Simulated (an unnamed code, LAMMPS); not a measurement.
# How cost and error scale: liquid Cu52Ta48 (at. %) at 3700 K (102 atoms) repeated, part 2 of 2

How do plane waves and support functions scale when liquid Cu52Ta48 (at. %) at 3700 K (102 atoms) is repeated?

unnamed code; Kohn-Sham DFT, PBE, PAW (set soft_1), plane waves.

The cell: 53 Cu and 49 Ta. The network of bonds at the start is that of the classical potential that made the cell. No spin–orbit coupling is included.

So far. Step 6 (Support functions, 816 atoms): The energy lies 2.13 meV/atom below the dense-mesh reference.

### 7. Support functions, 2754 atoms

Level of this step: Kohn-Sham DFT, PBE, PAW (set soft_1), localised support functions (medium) (unnamed code).

The repeated cell is solved at Γ in support functions.

Input file input.yaml:

```yaml
crystal:
  lattice:
    - [12.08319, 0.0, 0.0]
    - [0.0, 12.08319, 0.0]
    - [0.0, 0.0, 12.08319]
  atoms:
    [... the 102 atom lines of step 3 ...]
  supercell: [3, 3, 3]
kpoints:
  mp_grid: { grid: [1, 1, 1] }
hamiltonian:
  xc: pbe
  pseudopotentials: { kind: paw, paw: { folder: soft_1 } }
scf:
  occupations: { method: cold, width: 0.15 }
  eigensolver: { kind: { support_functions: { accuracy: medium } } }
  mixing: { beta: 0.2 }
  max_iter: 150
output:
  forces: true
```

Started as:

```console
> dft run input.yaml --threads 32 --pin off --max-ram 143360MiB --backend cuda --events-out ev --progress --plain --runs-dir out
```

Numbers of over 12 decimals in the logs are rounded to 6 here.

The program printed:

```text
Warning: scf.eigensolver.kind.support_functions: disabling space-group detection — the functions' gradient is summed over unrotated k-points, so no spatial operation reduces the k-mesh or symmetrises the density; time reversal is kept, so that k and −k are solved as one point where they differ and the mesh holds both, and exact exchange and, on two spinor components, a DFT+U term hold to it where the run has them: [...]
settings of this run that can trade accuracy for cost: scf.eigensolver.kind.support_functions [...]
[...]
GPU FFT provider: cuFFT
GPU libraries: cuBLAS 13.8.1, cuFFT 12.4.0, cuSOLVER 12.3.2
[...]
Crystal: 2754 atoms, lattice volume = 47633.071 Å³
Basis set: ecut = 420 eV, 931449 PW (Γ), exchange–correlation on 486×486×486 points (8 copies of the dense FFT grid, shifted against one another)
Bands: 26633, of which v1, the nominal top of the filled ones, is band 22194 counted from 1 (22193 counted from 0)
Symmetry: 1 space group operations
k-points: 1
[...]
GPU buffer pool allocated for 14348907 grid points (all kernels)
Eigensolver: Support functions (medium, 162×162×162 points, laid for a spacing of at most 0.228497 Å, radius 3.900957 Å, 1 species' potentials softened for the grid, 0 wholly corrected for its errors in the mean over positions, 2 with the egg-box correction, energy correction by stochastic trace)
[...]
SCF iter   1: F=—  HF=-22637852.978634 eV  |F-HF|=—  |Δ(HF+E_count)|=         —  Δρ=9.32e-1  dr2=6.90e5  ethr=1.00e-1
[...]
SCF iter  35: F=—  HF=-22620055.132905 eV  |F-HF|=—  |Δ(HF+E_count)|=   1.72e-6  S|Δr|=    0.00e0  Δρ=4.02e-6  dr2=1.66e-5  ethr=5.57e-11  κ⁻¹=5.6e-3(r=2)
SCF iter  36: F=-22620055.132901 eV  HF=-22620055.132903 eV  |F-HF|=1.70e-6  |Δ(HF+E_count)|=   2.75e-6  S|Δr|=    0.00e0  Δρ=1.51e-6  dr2=2.81e-6  ethr=3.75e-11
SCF 1 converged in 36 iterations: F = -22620061.645151 eV  dr2 = 2.81e-6
[...]
SCF converged after 36 iterations
[...]
Free energy (F): -22620061.645151 eV
[...]
Internal energy: -22620062.436994 eV  (E = F + TS)
E sigma→0 (E₀):  -22620061.909099 eV
Entropy (-TS):   0.791842 eV (0.288 meV/atom)
Fermi energy:    14.829676 eV
[...]
Σ components = -22620061.645151   (vs F -22620061.645151, Δ=0.00e0)
--- Forces (eV/Å), atoms counted from 1 ---
  atom   1  Cu    -1.07822578     0.35429860     0.24063250
  atom   2  Cu     0.94889908     0.02220608     1.01432764
  atom   3  Cu    -2.00079175     3.21745739    -1.03291464
  atom   4  Cu    -1.90676095     0.12592412     0.12884913
  atom   5  Cu     1.89360747    -0.91626659    -3.81551316
  atom   6  Cu    -0.09516661    -0.62602237     1.13228065
  [... forces on the other 2748 atoms ...]
  max |Σ_I F_I| component: 8.84e-1 eV/Å
--- Band table (eV) ---
[... left out ...]
  guard bands above this table: 3856 of the run's 26633 bands (output.publish_guard_bands: true publishes all)
```

Run time: 16 min. Hardware: 1 × NVIDIA GB200 with 32 threads of Arm Neoverse V2, shared host; peak memory 7.8 GiB.

That memory is the host's; the program planned up to 161 GiB on the GPU.

The program repeats the typed cell 3×3×3 times, 2754 atoms in all; totals in the log are those of the whole repeated cell, and force differences are taken after averaging over the copies of each atom.

The program notes that the forces don't sum to zero within tolerance.

The energy lies 1.71 meV/atom below the dense-mesh reference.

### 8. Cost and error against size

Differences are against the typed cell on a 3×3×3 mesh, which samples like Γ on 2754 atoms (r.m.s. force component 1.57 eV/Å). Every repeated cell is solved at Γ, and forces are averaged over the copies of each atom. Hardware: 1 × NVIDIA GB200 with 32 threads of Arm Neoverse V2, shared host.

```
atoms  repeats              basis  Δ force, r.m.s. (meV/Å)  Δ energy (meV/atom)  less plane waves of the same size (meV/atom)  spread among copies (meV/Å)  SCF cycles    time  host memory (GiB)  planned on the GPU (GiB)
  102    1×1×1        plane waves                      103                 1.67                                             -                            -          21   2.5 s                1.4                         6
  102    1×1×1  support functions                      103               -0.120                                          -1.8                            -          31   6.1 s                1.3                         5
  816    2×2×2  support functions                     12.5                -2.13                                             -                         0.66          29    90 s                3.0                        32
 2754    3×3×3  support functions                     2.30                -1.71                                             -                         0.64          36  16 min                7.8                       161
```

### 9. The reference in detail

The comparisons rest on this run, so its electronic structure is set out here.

Length of the force by element:

```
element  coordination  atoms  mean length of the force (eV/Å)  spread  least  most
     Cu           all     53                             2.20    1.27  0.293  6.39
     Ta           all     49                             2.51    1.44  0.562  6.65
```

Density of states as counts of states in windows of 1 eV (from the Fermi level), total and some projections:

```
from (eV)  to (eV)  total   Cu d  Ta d  Cu s  Ta s
      -18       -9    0.0    0.0   0.0   0.0   0.0
       -9       -8    0.5    0.0   0.0   0.2   0.2
       -8       -7    7.5    0.1   0.2   3.7   3.4
       -7       -6   13.3    0.7   0.9   6.3   5.2
       -6       -5   37.6   13.0   6.3   9.8   7.9
       -5       -4  136.9   94.0  23.2   9.6   8.8
       -4       -3  230.7  186.9  28.9   6.3   6.2
       -3       -2  208.3  165.3  30.0   5.3   5.3
       -2       -1   98.6   38.6  46.3   5.2   5.0
       -1        0   92.9   13.7  63.9   5.0   4.3
        0        1   76.8    6.5  55.0   4.3   3.8
        1        2   68.8    3.8  49.8   4.0   3.5
        2        3   71.2    2.6  51.5   4.7   3.9
```

The curve was stored every 0.10 eV, coarse against its broadening of 0.08 eV, so these counts are rough.

The stored curve holds about 826 of the 1644 electrons; the rest, give or take the few that broadening carries across the Fermi level, lie in deeper levels below its range.

Not all projections were asked for or kept, so they needn't add up to the total.

The levels nearest the highest filled one (over half full), pooled over k-points and spins:

```
level less the highest filled one (eV)  occupation
                                -0.009        1.09
                               -0.0079        1.08
                               -0.0058        1.06
                               -0.0037        1.04
                               -0.0022        1.02
                                     0        1.00
                                9.0e-4       0.992
                                0.0023       0.978
                                0.0063       0.939
                                0.0099       0.905
                                0.0101       0.903
                                0.0131       0.875
```

Within 0.4 eV of the Fermi level the largest share is Ta d (77 % of the projected weight).

### 10. Outcome

- free energy per atom: -8213.5283 eV/atom
- pressure: 3.437 GPa
- r.m.s. force component: 1.569 eV/Å
- wall time of the 5 DFT runs: 18 min

In words: With support functions, the time grows as the 1.9 power of the atom count between the two largest sizes, 816 and 2754 atoms. At equal size the support functions lie 1.8 meV/atom below plane waves, likely because their grid holds more waves than 420 eV; no run tests this. At the largest size the support functions' forces differ from the reference by 0.15 % of the r.m.s. force, where they sample the same k-points.

176 levels are partly filled, by over 2 % (on the run's k-points), as in a metal.

**Limits.** The force components of 1.6 eV/Å r.m.s. come partly from thermal motion and partly from the difference between the classical potential and DFT. The pressure of 3.4 GPa is that of one thermal frame, in which the classical model's bond lengths enter as well as the volume, without the kinetic term.

[Logs are printed without paths, hosts, clocks, repeated set-up lines and the standing remarks that a program may print on its own settings, such as how far it seeks lower states.]

[Hosts, paths, dates, database ids (printed as entryN), source tags and the programs' standing remarks are cut or masked in the printed files.]
